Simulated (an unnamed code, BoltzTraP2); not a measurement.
# SnCl2 (invented, CdI2 type): band edges, effective masses and transport

Wanted: the gap, valleys, effective masses and constant-relaxation-time transport of SnCl2 (invented, CdI2 type).

Program: the unnamed code. Level of theory: DFT PBEsol, scalar-relativistic, plane waves, PAW. Results are calculated unless marked as measured.

## Step 1: Set-up

Symmetry: P-3m1, No. 164, trigonal system. Conventional cell: a = 3.903 Å, b = 3.903 Å, c = 6.487 Å, α = 90.00°, β = 90.00°, γ = 120.00°. Nearest to Sn lie 6 Cl at 2.76 Å. Cl has 3 Sn at 2.76 Å nearest. Farther neighbours and most contacts between anions are not listed.

## Step 2: A first look on a coarse mesh

A coarse mesh with broad smearing shows cheaply whether there is a gap and how far the cell is from rest. The later settings follow from it.

input.yaml reads:

```yaml
crystal:
  lattice:
    - [3.90323, 0.0, 0.0]
    - [-1.951615, 3.380297, 0.0]
    - [0.0, 0.0, 6.48697]
  atoms:
    - { symbol: Sn, position: [0.0, 0.0, 0.0] }
    - { symbol: Cl, position: [0.333333, 0.666667, 0.245644] }
    - { symbol: Cl, position: [0.666667, 0.333333, 0.754356] }
kpoints:
  mp_grid: { grid: [6, 6, 4] }
hamiltonian:
  xc: pbesol
scf:
  occupations: { method: gaussian, width: 0.1 }
output:
  forces: true
  stress: true
  eigenvalues: true
```

Started as:

```console
> dft run input.yaml --threads 2 --pin off --max-ram 5120MiB --backend cpu --events-out ev --progress --plain --runs-dir out
```

Numbers of over 12 decimals in the logs are rounded to 6 here.

The log of the run:

```text
Warning: the atoms were moved onto the symmetric positions of the space group found under crystal.symmetry.tolerance 1.0e-5 (fractional; no operation is sought that the atoms, as they stand in a round, miss by more than twice it, and no atom is moved by as much as it), and the run uses the moved positions. Before a round's move an operation carried an atom to 3.90e-6 Å from where it should land, the largest such dist [...]
Engine: dft, x86_64-unknown-linux-gnu
Pseudopotentials: kind: paw
Pseudopotential: Sn, paw, valence charge 14, recommended cutoff 420 eV (normal), Sn.paw
Pseudopotential: Cl, paw, valence charge 7, recommended cutoff 420 eV (normal), Cl.paw
Functional definition: PBEsol
  exchange = pbesol_x
  correlation = pbesol_c
Crystal: 3 atoms, lattice volume = 85.590 Å³
Basis set: ecut = 420 eV, 1689 PW (Γ), exchange–correlation on 54×54×90 points (8 copies of the dense FFT grid, shifted against one another)
Bands: 18, of which v1, the nominal top of the filled ones, is band 14 counted from 1 (13 counted from 0)
Symmetry: 12 space group operations
Space group: P-3m1 (ITA 164), of the structure as read, at distance tolerance 4.4e-5 Å
k-points: 24 of 144
Non-local potential: Sn, projectors of the file, l = 0: 2, l = 1: 2, l = 2: 2, l = 3: 2
Non-local potential: Cl, projectors of the file, l = 0: 2, l = 1: 2, l = 2: 2
PAW form: soft (Blöchl's): semilocal exchange-correlation on the pseudo side does not see the compensation charge
PAW frozen core: Sn, regenerated for the run's functional, and the local potential with it (the file was generated under x = pbe(κ = 0.804, μ = 0.219515), c = pbe(β = 0.066725))
PAW frozen core: Cl, regenerated for the run's functional, and the local potential with it (the file was generated under x = pbe(κ = 0.804, μ = 0.219515), c = pbe(β = 0.066725))
PAW one-centre angular grid: Sn, 590 points (default); XC on 64 Gauss nodes
PAW one-centre angular grid: Cl, 110 points (default); XC on 64 Gauss nodes
Initial density: superposition of atomic densities (neutral atoms: chi_scale 0, normalization atom), corrected by the library's trained network
Initial wavefunctions: pseudopotential atomic-orbital guess
Functional: x = pbesol(κ = 0.804, μ = 0.123457), c = pbesol(β = 0.046)
SCF iter   1: F=—  HF=-8074.055592 eV  |F-HF|=—  |Δ(HF+E_count)|=         —  Δρ=4.72e-3  dr2=3.07e-2  ethr=1.77e-3  ⟨swp⟩=6.2  Hψ=2382  notcnv=0
preconditioner: auto → Resta (q_TF=auto, 2.265 Å⁻¹)  ε∞=2.8  [insulator: Δε(μ)=2.183 eV  Ē_g=15.834 eV  σ=0.100 eV  W_gap=1.00  n_scr=22 (ndim 8)  ℏωp=21.2 eV  f_vac=0.136  D(μ)=0.00/eV (n_scr^D=0)  ε∞_Penn≈2.8]
SCF iter   2: F=—  HF=-8074.045796 eV  |F-HF|=—  |Δ(HF+E_count)|=   9.80e-3  Δρ=1.65e-3  dr2=2.07e-3  ethr=1.09e-4  ⟨swp⟩=2.7  Hψ=828  notcnv=0
SCF iter   3: F=—  HF=-8074.045338 eV  |F-HF|=—  |Δ(HF+E_count)|=   4.58e-4  Δρ=5.26e-4  dr2=1.92e-4  ethr=7.38e-6  ⟨swp⟩=2.8  Hψ=782  notcnv=0
SCF iter   4: F=—  HF=-8074.045350 eV  |F-HF|=—  |Δ(HF+E_count)|=   1.16e-5  Δρ=1.41e-4  dr2=1.51e-5  ethr=6.86e-7  ⟨swp⟩=2.4  Hψ=556  notcnv=0
SCF iter   5: F=—  HF=-8074.045365 eV  |F-HF|=—  |Δ(HF+E_count)|=   1.46e-5  Δρ=2.37e-5  dr2=6.92e-7  ethr=5.40e-8  ⟨swp⟩=2.1  Hψ=615  notcnv=0
SCF iter   6: F=-8074.045366 eV  HF=-8074.045366 eV  |F-HF|=5.60e-8  |Δ(HF+E_count)|=   1.24e-6  Δρ=4.54e-6  dr2=2.50e-8  ethr=3.57e-10  ⟨swp⟩=6.9  Hψ=2178  notcnv=0
SCF 1 converged in 6 iterations: F = -8074.045366 eV  dr2 = 2.50e-8
  greatest PAW one-centre occupation: 0.993 electrons in one spin orbital (limit 2), on the Sn atom at site 0 (counted from 0), in its partial waves of l = 2
SCF converged after 6 iterations
Free energy (F): -8074.045366 eV
Harris-Foulkes:  -8074.045366 eV  (|F-HF|=5.60e-8)
Internal energy: -8074.045366 eV  (E = F + TS)
E sigma→0 (E₀):  -8074.045366 eV
Fermi energy:    5.229204 eV
--- Per-component energies (eV) ---
  E_band       = -196.568444
  E_kinetic    = 508.273675
  E_local      = -2011.636895  (includes V_loc(G=0)·N_el)
  E_nonlocal   = 26.674131
  E_hartree    = 980.157053
  E_xc         = -593.102371
  E_vxc        = -341.375861  (∫ρ·V_xc dr)
  E_paw        = -5342.252433  (= ΣΔE_a)
  E_vpaw       = -338.817737  (= ΣTr[D̂ρ^β])
  E_aug_tail   = 0.000187  (compensation charges beyond the density's cutoff)
  E_ewald      = -1642.600416
  E_core_change = 0.441704  (= ΣΔE_core)
  E_smearing   = -0.000000  (= −TS)
  E_closure    = 0.000000  (closes the sum)
  Σ components = -8074.045366   (vs F -8074.045366, Δ=0.00e0)
--- Forces (eV/Å), atoms counted from 1 ---
  atom   1  Sn     0.00000000    -0.00000000     0.00000000
  atom   2  Cl     0.00000000     0.00000000     0.46094971
  atom   3  Cl     0.00000000    -0.00000000    -0.46094971
  max |Σ_I F_I| component: 3.70e-17 eV/Å
--- Stress (GPa, compression-positive) ---
        5.074589      -0.000000      -0.000000
       -0.000000       5.074589       0.000000
       -0.000000       0.000000       2.777837
  P = ⅓ Tr σ = 4.3090 GPa (43.090 kbar)
--- Band table (eV; the first three rows and the last of 24) ---
  k-point 0: bands = [... 10 lower, 1.7040, 1.7092, 1.7092, 3.1524, 6.5365, 8.5041, 8.5041, 11.4842]
  k-point 1: bands = [... 10 lower, 1.5882, 1.7397, 1.7397, 3.5600, 6.4521, 8.4664, 8.4664, 11.5967]
  k-point 2: bands = [... 10 lower, 1.5698, 1.7622, 1.7622, 3.8883, 6.3520, 8.4296, 8.4296, 11.8504]
  k-point 23: bands = [... 10 lower, 0.0836, 1.6112, 1.6112, 4.1034, 7.7368, 7.7368, 9.1470, 12.2595]
```

Wall time 0.88 s (2 threads of Intel Xeon Platinum 8488C (Sapphire Rapids), shared host); peak memory 0.41 GiB.

In the SCF lines HF is the Harris–Foulkes energy and dr2 the Hartree energy of the density residual, in eV; the loop may stop once dr2 is under the threshold and the program's other checks hold. Hψ counts applications of the Hamiltonian.

Numbers from this step:

```
free energy                         : -8074.0454 eV
pressure                            : 4.309 GPa
energy per atom                     : -2691.3485 eV
volume per atom                     : 28.53 Å³
VBM k                               : 0.3333, 0.3333, -0.5
CBM k                               : 0, 0, -0.5
gap on the ground-state mesh        : 2.249 eV
direct gap on the ground-state mesh : 2.464 eV
```

Force by atom:

| atom | x (eV/Å) | y (eV/Å) | z (eV/Å) | size |
| --- | --- | --- | --- | --- |
| Sn1 | 0.000 | 0.000 | 0.000 | 0.000 |
| Cl2 | 0.000 | 0.000 | 0.461 | 0.461 |
| Cl3 | 0.000 | 0.000 | -0.461 | 0.461 |

The cell starts compressed (4.3 GPa), and the mesh shows a gap of 2.25 eV.

## Step 3: Relaxation, k-mesh 9×9×4

Band edges move by tens of meV for each per cent of volume, so cell and ions are relaxed before anything is read from the bands.

input.yaml, the sections that differ from step 2:

```yaml
kpoints:
  mp_grid: { grid: [9, 9, 4] }
scf:
  occupations: { method: gaussian, width: 0.02 }
output:
  forces: true
  stress: true
  eigenvalues: true
  write_density: true
  write_potential: true
  elf: true
  volumetric_format: npy
relax:
  adjacent_minimum: "off"
  f_tol: 0.005
  max_steps: 80
  cell: { stress_tol: 0.05 }
# crystal, hamiltonian: as in step 2
```

The log of the run:

```text
[...]
Crystal: 3 atoms, lattice volume = 85.590 Å³
Basis set: ecut = 420 eV, 1689 PW (Γ), exchange–correlation on 54×54×90 points (8 copies of the dense FFT grid, shifted against one another)
Bands: 18, of which v1, the nominal top of the filled ones, is band 14 counted from 1 (13 counted from 0)
Symmetry: 12 space group operations
[...]
k-points: 43 of 324
[...]
SCF iter   1: F=—  HF=-8074.055800 eV  |F-HF|=—  |Δ(HF+E_count)|=         —  Δρ=4.72e-3  dr2=3.07e-2  ethr=1.77e-3  ⟨swp⟩=6.8  Hψ=4413  notcnv=0
[...]
SCF iter   6: F=-8074.045511 eV  HF=-8074.045511 eV  |F-HF|=5.47e-8  |Δ(HF+E_count)|=   1.23e-6  Δρ=4.24e-6  dr2=2.18e-8  ethr=3.57e-10  ⟨swp⟩=11.0  Hψ=5935  notcnv=0
SCF 1 converged in 6 iterations: F = -8074.045511 eV  dr2 = 2.18e-8
[...]
relax step   1: F+E_penalty+E_count = -8074.04551076 eV  Δ(F+E_penalty+E_count) = +0.000e0 eV  max|allowed force component| = 4.607e-1 eV/Å  Δτ_max = 0.0000 Å  P = +4.308 GPa  Ω = 85.590 Å³  (6 SCF iters, dr2 threshold 1.00e-7 eV, accepted)
Crystal: 3 atoms, lattice volume = 94.315 Å³
Basis set: ecut = 420 eV, 1809 PW (Γ), exchange–correlation on 54×54×90 points (8 copies of the dense FFT grid, shifted against one another)
[...]
iter 1 solved again at ethr=3.57e-4 eV; its pass at ethr=3.10e-3 eV (dr2=9.99e-2 eV) is discarded
[...]
SCF iter   6: F=-8074.162706 eV  HF=-8074.162705 eV  |F-HF|=5.62e-7  |Δ(HF+E_count)|=   4.92e-6  Δρ=1.17e-5  dr2=1.31e-7  ethr=1.07e-9  ⟨swp⟩=12.1  Hψ=6518  notcnv=0
SCF 2 converged in 6 iterations: F = -8074.162706 eV  dr2 = 1.31e-7
  Residual-converged pass: ⟨swp⟩=1.0  Hψ=948  notcnv=0  max |occ|·‖R‖ = 7.0e-9 eV (tolerance 1.0e-8 eV)  dr2=1.31e-7  dr2_onsite=2.33e-9  max |Δocc| = 0.0e0
relax step   2: F+E_penalty+E_count = -8074.16270597 eV  Δ(F+E_penalty+E_count) = -1.172e-1 eV  max|allowed force component| = 2.926e-1 eV/Å  Δτ_max = 0.0345 Å  P = -0.757 GPa  Ω = 94.315 Å³  energy of the carried Pulay correction = -9.944e-4 eV  (6 SCF iters, dr2 threshold 3.00e-7 eV, accepted)
Crystal: 3 atoms, lattice volume = 98.726 Å³
Basis set: ecut = 420 eV, 1911 PW (Γ), exchange–correlation on 54×54×90 points (8 copies of the dense FFT grid, shifted against one another)
[...]
SCF iter   6: F=-8074.196067 eV  HF=-8074.196067 eV  |F-HF|=1.14e-7  |Δ(HF+E_count)|=   2.47e-6  Δρ=7.57e-6  dr2=6.17e-8  ethr=1.07e-9  ⟨swp⟩=11.2  Hψ=6487  notcnv=0
SCF 3 converged in 6 iterations: F = -8074.196067 eV  dr2 = 6.17e-8
relax step   3: F+E_penalty+E_count = -8074.19606749 eV  Δ(F+E_penalty+E_count) = -3.336e-2 eV  max|allowed force component| = 4.136e-2 eV/Å  Δτ_max = 0.1204 Å  P = -0.188 GPa  Ω = 98.726 Å³  energy of the carried Pulay correction = -1.461e-3 eV  (6 SCF iters, dr2 threshold 3.00e-7 eV, accepted)
[... from here on, the SCF cycles and remarks between the steps are left out ...]
relax step   4: F+E_penalty+E_count = -8074.19665604 eV  Δ(F+E_penalty+E_count) = -5.885e-4 eV  max|allowed force component| = 4.814e-3 eV/Å  Δτ_max = 0.0091 Å  P = -0.045 GPa  Ω = 98.715 Å³  energy of the carried Pulay correction = -1.460e-3 eV  (4 SCF iters, dr2 threshold 1.96e-7 eV, accepted)
relax step   5: F+E_penalty+E_count = -8074.19684685 eV  Δ(F+E_penalty+E_count) = -1.908e-4 eV  max|allowed force component| = 5.111e-3 eV/Å  Δτ_max = 0.0014 Å  P = -0.006 GPa  Ω = 98.452 Å³  energy of the carried Pulay correction = -1.433e-3 eV  (5 SCF iters, dr2 threshold 2.58e-8 eV, accepted)
relax step   6: F+E_penalty+E_count = -8074.19753887 eV  Δ(F+E_penalty+E_count) = -6.920e-4 eV  max|allowed force component| = 1.963e-3 eV/Å  Δτ_max = 0.0195 Å  P = -0.021 GPa  Ω = 97.232 Å³  energy of the carried Pulay correction = -1.306e-3 eV  (6 SCF iters, dr2 threshold 6.64e-9 eV, accepted)
relax step   7: F+E_penalty+E_count = -8074.19792810 eV  Δ(F+E_penalty+E_count) = -3.892e-4 eV  max|allowed force component| = 9.400e-3 eV/Å  Δτ_max = 0.0719 Å  P = +0.115 GPa  Ω = 92.527 Å³  energy of the carried Pulay correction = -7.985e-4 eV  (7 SCF iters, dr2 threshold 6.49e-9 eV, rejected (line search))
relax step   8: F+E_penalty+E_count = -8074.19821259 eV  Δ(F+E_penalty+E_count) = -6.737e-4 eV  max|allowed force component| = 9.378e-4 eV/Å  Δτ_max = 0.0277 Å  P = -0.019 GPa  Ω = 95.497 Å³  energy of the carried Pulay correction = -1.122e-3 eV  (9 SCF iters, accepted)
relax step   9: F+E_penalty+E_count = -8074.19837401 eV  Δ(F+E_penalty+E_count) = -1.614e-4 eV  max|allowed force component| = 6.740e-4 eV/Å  Δτ_max = 0.0166 Å  P = +0.009 GPa  Ω = 94.418 Å³  energy of the carried Pulay correction = -1.005e-3 eV  (8 SCF iters, accepted)
relax step  10: F+E_penalty+E_count = -8074.19834705 eV  Δ(F+E_penalty+E_count) = +2.696e-5 eV  max|allowed force component| = 6.881e-5 eV/Å  Δτ_max = 0.0055 Å  P = -0.002 GPa  Ω = 94.781 Å³  energy of the carried Pulay correction = -1.045e-3 eV  (7 SCF iters, accepted)
Basis set: ecut = 420 eV, 1839 PW (Γ), exchange–correlation on 60×60×90 points (8 copies of the dense FFT grid, shifted against one another)
[...]
SCF iter   5: F=-8074.199855 eV  HF=-8074.199855 eV  |F-HF|=2.03e-10  |Δ(HF+E_count)|=  4.45e-10  Δρ=2.11e-7  dr2=2.85e-11  ethr=1.00e-12  ⟨swp⟩=6.3  Hψ=3657  notcnv=0
SCF 11 converged in 5 iterations: F = -8074.199855 eV  dr2 = 2.85e-11
relax step  11: F+E_penalty+E_count = -8074.19985536 eV  Δ(F+E_penalty+E_count) = -1.508e-3 eV  max|allowed force component| = 8.175e-4 eV/Å  Δτ_max = 0.0000 Å  P = +0.004 GPa  Ω = 94.781 Å³  stress off target by 1.03e-2 GPa  SCF on the basis re-selected at this cell (its energy is not comparable with the rows above)  (5 SCF iters)
basis re-selected at this cell: Δ(F+E_penalty+E_count) = -1.508e-3 eV, ΔP = +0.006 GPa vs the last step (what re-selecting the basis moved, of the pressure what is left beyond the Pulay correction that the steps carried, after the strain that the cell walked since its last selection, with what the two solves' SCF thresholds leave and, on support functions, any second-order correction that the steps lacked; it is no measure of the basis error at this ecutwfc). The dense FFT grid was sized anew with the basis: this SCF ran on 30×30×45 points, the steps before it on 27×27×45, so part of this shift can come from that change (see relax.cell in the input reference). [rest of the remark cut]
SCF converged after 5 iterations
Free energy (F): -8074.199855 eV
[...]
Internal energy: -8074.199855 eV  (E = F + TS)
E sigma→0 (E₀):  -8074.199855 eV
Fermi energy:    3.950393 eV
[...]
--- Forces (eV/Å), atoms counted from 1 ---
  atom   1  Sn     0.00000000     0.00000000     0.00000000
  atom   2  Cl     0.00000000     0.00000000    -0.00081748
  atom   3  Cl    -0.00000000    -0.00000000     0.00081748
  max |Σ_I F_I| component: 1.85e-17 eV/Å
--- Stress (GPa, compression-positive) ---
        0.010281       0.000000      -0.000000
       -0.000000       0.010281      -0.000000
       -0.000000      -0.000000      -0.008042
  P = ⅓ Tr σ = 0.0042 GPa (0.042 kbar)
--- Band table (eV; the first three rows and the last of 43) ---
  k-point 0: bands = [... 10 lower, 0.6573, 0.6573, 1.2346, 1.6826, 5.1516, 6.8908, 6.8908, 10.0641]
  k-point 1: bands = [... 10 lower, 0.6988, 0.6988, 0.8173, 2.1080, 5.0649, 6.8418, 6.8418, 10.3983]
  k-point 2: bands = [... 10 lower, 0.5682, 0.7246, 0.7246, 2.3691, 4.9705, 6.7942, 6.7942, 11.1611]
  k-point 42: bands = [... 10 lower, -0.4189, 1.0195, 1.0195, 2.9301, 7.0228, 7.0228, 7.4337, 11.2249]
--- Relaxed structure (10 steps of the walk, 9 accepted, 1 SCFs on fresh bases) ---
  F+E_penalty+E_count = -8074.19985536 eV   max|allowed force component| = 8.175e-4 eV/Å   (the final SCF, on the basis selected at the relaxed cell)
  cell:  # Å, volume = 94.7811 Å³
    - [4.202973, 0, 0]
    - [-2.101487, 3.639881, 3.986261621267583e-18]
    - [0, 7.649849136319152e-18, 6.195524]
  atoms:
    - { symbol: Sn, position: [0, 0, -5.3483320440107075e-19] }
    - { symbol: Cl, position: [0.333333, 0.666667, 0.240191] }
    - { symbol: Cl, position: [0.666667, 0.333333, 0.759809] }
```

Elapsed: 18 s, on 2 threads; peak memory 0.48 GiB; 34 s of CPU time.

Step by step:

| step | energy less that of the first step (eV) | largest force component (eV/Å) | pressure (GPa) | volume (Å³) |
| --- | --- | --- | --- | --- |
| 1 | 0.0000 | 0.4607 | 4.31 | 85.59 |
| 2 | -0.1172 | 0.2926 | -0.76 | 94.32 |
| 3 | -0.1506 | 0.0414 | -0.19 | 98.73 |
| 4 | -0.1511 | 0.0048 | -0.05 | 98.71 |
| 5 | -0.1513 | 0.0051 | -0.01 | 98.45 |
| 6 | -0.1520 | 0.0020 | -0.02 | 97.23 |
| 7 | -0.1524 | 0.0094 | 0.11 | 92.53 |
| 8 | -0.1527 | 0.0009 | -0.02 | 95.50 |
| 9 | -0.1529 | 0.0007 | 0.01 | 94.42 |
| 10 | -0.1528 | 0.0001 | 0.00 | 94.78 |
| 11* | -0.1543 | 0.0008 | 0.00 | 94.78 |

Relaxation steps marked * repeat the geometry before them on a plane-wave basis chosen anew for their cell, so energy and pressure can jump there. Relaxation step 7 was tried and not accepted.

Forces are held to the 12 operations that the run works with; a distortion that breaks them can't arise in this run.

| conventional cell, symmetrised | before | after | change |
| --- | --- | --- | --- |
| a (Å) | 3.903 | 4.203 | +7.7 % |
| b (Å) | 3.903 | 4.203 | +7.7 % |
| c (Å) | 6.487 | 6.196 | -4.5 % |
| volume (Å³/atom) | 28.53 | 31.59 | +10.7 % |

The atoms that moved most (Å, as changes of fractional coordinates times the final cell):

| atom | dx | dy | dz | length |
| --- | --- | --- | --- | --- |
| Cl2 | 0.000 | 0.000 | -0.034 | 0.034 |
| Cl3 | 0.000 | 0.000 | 0.034 | 0.034 |

The relaxed structure:

```cif
data_structure
_symmetry_space_group_name_H-M 'P 1'
_symmetry_Int_Tables_number 1
_cell_length_a 4.2030
_cell_length_b 4.2030
_cell_length_c 6.1955
_cell_angle_alpha 90.000
_cell_angle_beta 90.000
_cell_angle_gamma 120.000
_cell_volume 94.78
loop_
_atom_site_label
_atom_site_type_symbol
_atom_site_fract_x
_atom_site_fract_y
_atom_site_fract_z
_atom_site_occupancy
Sn1 Sn 0.00000 0.00000 0.00000 1
Cl2 Cl 0.33333 0.66667 0.24019 1
Cl3 Cl 0.66667 0.33333 0.75981 1
```

This step gave:

| Property | Result |
| --- | --- |
| free energy | -8074.1999 eV |
| pressure | 0.004174 GPa |
| energy per atom | -2691.4000 eV |
| volume per atom | 31.59 Å³ |
| gap on the ground-state mesh | 2.040 eV |
| direct gap on the ground-state mesh | 2.601 eV |

Electrostatic potential energy in the ac plane at fractional y = 0.333, with atoms of Cl within 0.2 Å of it. With pseudopotentials it is smooth inside the atoms' cores, unlike the true potential.

Ten even steps from '0' (-40 eV) to '9' (9 eV), each cell a mean:
```
88888999999999
88888998877899
99899986312589
99999983000279
99999972000168
99999983000279
99999996323689
99999999878899
99999999999999
99999999999999
99999999999999
99999999999999
99999999999999
99999999999999
99999999999999
99999999999999
99899999999999
98888999999999
88888999999999
88788899999999
```
Columns run along a (4.2 Å; values clipped at the 3rd and 97th percentile), rows up along c (6.2 Å). Atoms in or near the plane, at fractional coordinates: Cl at (0.67, 0.76).

Valence density in the ac plane at fractional y = 0.333, with atoms of Cl within 0.2 Å of it. It is the smooth field of the valence electrons, not physical close to the nuclei.

Ten even steps from '0' (0.0 e/Å³) to '9' (1.6 e/Å³), each cell a mean:
```
01110001111100
00000012343210
00000125898631
00000138979941
00000139815952
00000137979941
00000014798521
00000001333210
00000000111000
00000000000000
00000000000000
00000000000000
00000000000000
00100000000000
01110000000000
01111000000000
01111000000000
01110000000000
01110000000000
01110000000000
```
Columns run along a (4.2 Å), rows up along c (6.2 Å). Atoms in or near the plane, at fractional coordinates: Cl at (0.67, 0.76).

ELF in the ac plane at fractional y = 0.333, with atoms of Cl within 0.2 Å of it. It is the smooth field of the valence electrons, not physical close to the nuclei.

Ten even steps from '_' (0.00) to '@' (0.88), each cell a mean:
```
::::----::..::==**####++::..
..::::::::::==##%%@@@@%%++::
::........==##@@@@@@@@@@%%++
::..__..::**%%@@%%**##@@@@##
--..____::##@@@@##--++@@@@%%
==..____::##@@@@%%##%%@@@@%%
--______::**%%@@@@@@@@@@@@##
..______..==##@@@@@@@@@@##++
__________..==**%%%%%%##++::
______________::--====::..__
____....____________________
::--==--::..________________
==++**++==::..____________..
++**####++--..__________..--
++**##**++--::__________..--
==++**++==--..__________..::
----====--::..____________..
::::--::::..______________..
::::::::::..______________..
::::::::::......::--::......
```
Columns run along a (4.2 Å), rows up along c (6.2 Å). Atoms in or near the plane, at fractional coordinates: Cl at (0.67, 0.76).

(Continued in part 2 of 3.)

[Launcher and loader lines and one remark on files are left out of these logs.]

[Logs are printed without paths, hosts, clocks, repeated set-up lines and the standing remarks that a program may print on its own settings, such as how far it seeks lower states.]

[Hosts, paths, dates, database ids (printed as entryN), source tags and the programs' standing remarks are cut or masked in the printed files.]
